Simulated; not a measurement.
# Tunnelling decay and corrugation (ordered overlayer): Ni(111)-(2x2)-Gd, bridge site; Pd(100)-p(2x2)-C, hollow site; and others

A simple barrier model says that the current falls as exp(−2κz) with κ = 0.512 √φ (Å⁻¹, φ in eV). How well does that hold over real surfaces, and how fast does atomic contrast fade as the tip draws back?

Set-up. Plane waves with PAW datasets (the program's set soft_2), functional as listed; relaxed slabs, Tersoff-Hamann images of the filled states within the window listed under the Fermi level. κ is fitted to the planar mean between 3 and 5 Å over the top atom; the model's barrier is the work function plus half the window. A setpoint is the mean density at the height named.

What came out:

```
                                              surface  functional  work function (eV)  window (eV)  κ, model (Å⁻¹)  κ, fitted (Å⁻¹)  near setpoint (Å): corrugation (Å)  far setpoint (Å): corrugation (Å)
                        Ni(111)-(2x2)-Gd, bridge site  PBE-D3(BJ)                2.37         0.30            0.81             0.74                            3: 0.387                         4.5: 0.151
                       Ag(100)-p(2x2)-La, bridge site         LDA                2.47         0.30            0.83             0.77                            3: 1.357                           5: 0.545
                    Cu(110)-(1x2)-Li, longbridge site         LDA                3.01         0.30            0.91             1.08                          2.5: 1.242                           4: 1.143
    W(110)-(rectangular two-atom cell)-I, hollow site         PBE                3.63         0.40            1.00             1.13                            3: 0.738                         4.5: 0.304
   W(110)-(rectangular two-atom cell)-Bi, hollow site      PBEsol                4.12         0.20            1.05             1.19                            3: 0.812                         4.5: 0.359
                    Hf(0001)-(√3×√3)R30°-Cl, fcc site         LDA                4.15         0.50            1.07             1.18                          2.5: 0.638                           4: 0.760
                       Au(100)-p(2x2)-Co, hollow site         PBE                4.18         0.40            1.07             1.12                            3: 1.386                         4.5: 0.842
W(110)-(rectangular two-atom cell)-S, longbridge site         PBE                4.69         0.30            1.13             1.21                            3: 0.365                         4.5: 0.184
                    Fe(110)-(2x1)-Ge, longbridge site         LDA                4.89         0.20            1.14             1.27                            3: 0.835                           5: 0.290
                        Pd(100)-p(2x2)-C, hollow site         PBE                5.21         0.40            1.19             1.22                            3: 0.185                         4.5: 0.060
```

**Reading.** The fitted κ is 0.91 to 1.19 times the model's, and larger in 8 of 10. Momentum along the surface adds to κ² and raises it, while a barrier that has not reached its full height this near the surface lowers it. Worked for Ni(111)-(2x2)-Gd, bridge site: 0.512 × √(2.37 + 0.15) = 0.81 Å⁻¹; with the fitted 0.74 Å⁻¹ the current falls by exp(2 × 0.74) = 4.4 per Å.

Caveats: The model has an s-wave tip and no forces between tip and sample. Semilocal potentials reach the vacuum level too fast, without an image tail. The surfaces are built from prototypes and need not be the stable ones; functionals, windows and heights differ between rows (the narrowest window from 0.2 eV on is taken, and runs with charge in the vacuum are left out), and rows with Cr, Mn, Fe, Co, Ni or Gd rest on one magnetic start or none. The table is a selection: not every member that was run is listed.

Measured cost of this study's runs, whether or not they are used above, on shared hosts:

| run | level | formula | atoms | k-mesh | cutoff | hardware | runs | wall time |
| --- | --- | --- | --- | --- | --- | --- | --- | --- |
| relaxation of atoms | PBE-D3(BJ), spin-polarised | GdNi16 | 17 | 7×7×1 | 420 eV | 4 threads of Arm Neoverse V2 | 1 | 43 min |
| SCF and DOS | PBE-D3(BJ), spin-polarised | GdNi16 | 17 | 18×18×1 | 420 eV | 4 threads of Arm Neoverse V2 | 1 | 46 min |
| relaxation of atoms | LDA | LaAg16; Hf12Cl | 13 to 17 | 5×5×1 to 6×6×1 | 420 eV | 4 threads of Arm Neoverse V2 | 2 | 3.1 to 9 min each |
| SCF and DOS | LDA | LaAg16; Hf12Cl | 13 to 17 | 10×10×1 to 12×12×1 | 420 eV | 4 threads of Arm Neoverse V2 | 2 | 3.8 to 9.5 min each |
| relaxation of atoms | LDA | LiCu10 | 11 | 4×11×1 | 420 eV | 4 threads of Intel Xeon Platinum 8124M at 3.00GHz (Skylake/Cascade Lake) | 1 | 2.5 min |
| SCF and DOS | LDA | LiCu10 | 11 | 8×24×1 | 420 eV | 4 threads of Intel Xeon Platinum 8124M at 3.00GHz (Skylake/Cascade Lake) | 1 | 2.7 min |
| relaxation of atoms | PBE | W8I | 9 | 6×9×1 | 420 eV | 4 threads of Intel Xeon Platinum 8175M at 2.50GHz (Skylake/Cascade Lake) | 1 | 3.4 min |
| SCF and DOS | PBE | W8I | 9 | 14×20×1 | 420 eV | 4 threads of Intel Xeon Platinum 8175M at 2.50GHz (Skylake/Cascade Lake) | 1 | 3.6 min |
| relaxation of atoms | PBEsol | BiW8 | 9 | 6×9×1 | 420 eV | 4 threads of Arm Neoverse V1 | 1 | 1.9 min |
| SCF and DOS | PBEsol | BiW8 | 9 | 14×20×1 | 420 eV | 4 threads of Arm Neoverse V1 | 1 | 2.5 min |
| SCF | LDA | BiW8 | 9 | 14×20×1 | 420 eV | 4 threads of Arm Neoverse V1 | 1 | 2.1 min |
| SCF | PBE | BiW8 | 9 | 14×20×1 | 420 eV | 4 threads of Arm Neoverse V1 | 1 | 2.2 min |
| SCF | r2SCAN | Hf12Cl; Pd16C | 13 to 17 | 12×12×1 | 500 eV | 4 threads of Arm Neoverse V2 | 2 | 2.9 to 7.4 min each |
| SCF | PBE | Hf12Cl | 13 | 12×12×1 | 420 eV | 4 threads of Arm Neoverse V2 | 1 | 1.8 min |
| relaxation of atoms | PBE, spin-polarised | CoAu16 | 17 | 5×5×1 | 420 eV | 4 threads of Arm Neoverse V1 | 1 | 7.3 min |
| SCF and DOS | PBE, spin-polarised | CoAu16 | 17 | 10×10×1 | 420 eV | 4 threads of Arm Neoverse V1 | 1 | 17 min |
| relaxation of atoms | PBE | W8S | 9 | 6×9×1 | 420 eV | 2 threads of Intel Xeon Platinum 8488C (Sapphire Rapids) | 1 | 1.9 min |
| SCF and DOS | PBE | W8S | 9 | 14×20×1 | 420 eV | 2 threads of Intel Xeon Platinum 8488C (Sapphire Rapids) | 1 | 2.7 min |
| relaxation of atoms | LDA, spin-polarised | Fe8Ge | 9 | 6×12×1 | 420 eV | 4 threads of Arm Neoverse V1 | 1 | 10 min |
| SCF and DOS | LDA, spin-polarised | Fe8Ge | 9 | 14×26×1 | 420 eV | 4 threads of Arm Neoverse V1 | 1 | 20 min |
| relaxation of atoms | PBE | Pd16C | 17 | 5×5×1 | 420 eV | 4 threads of Arm Neoverse V2 | 1 | 2.8 min |
| SCF and DOS | PBE | Pd16C | 17 | 12×12×1 | 420 eV | 4 threads of Arm Neoverse V2 | 1 | 2.9 min |
| SCF | LDA | Pd16C | 17 | 12×12×1 | 420 eV | 4 threads of Arm Neoverse V2 | 1 | 2.7 min |

[Logs are printed without paths, hosts, clocks, repeated set-up lines and the standing remarks that a program may print on its own settings, such as how far it seeks lower states.]
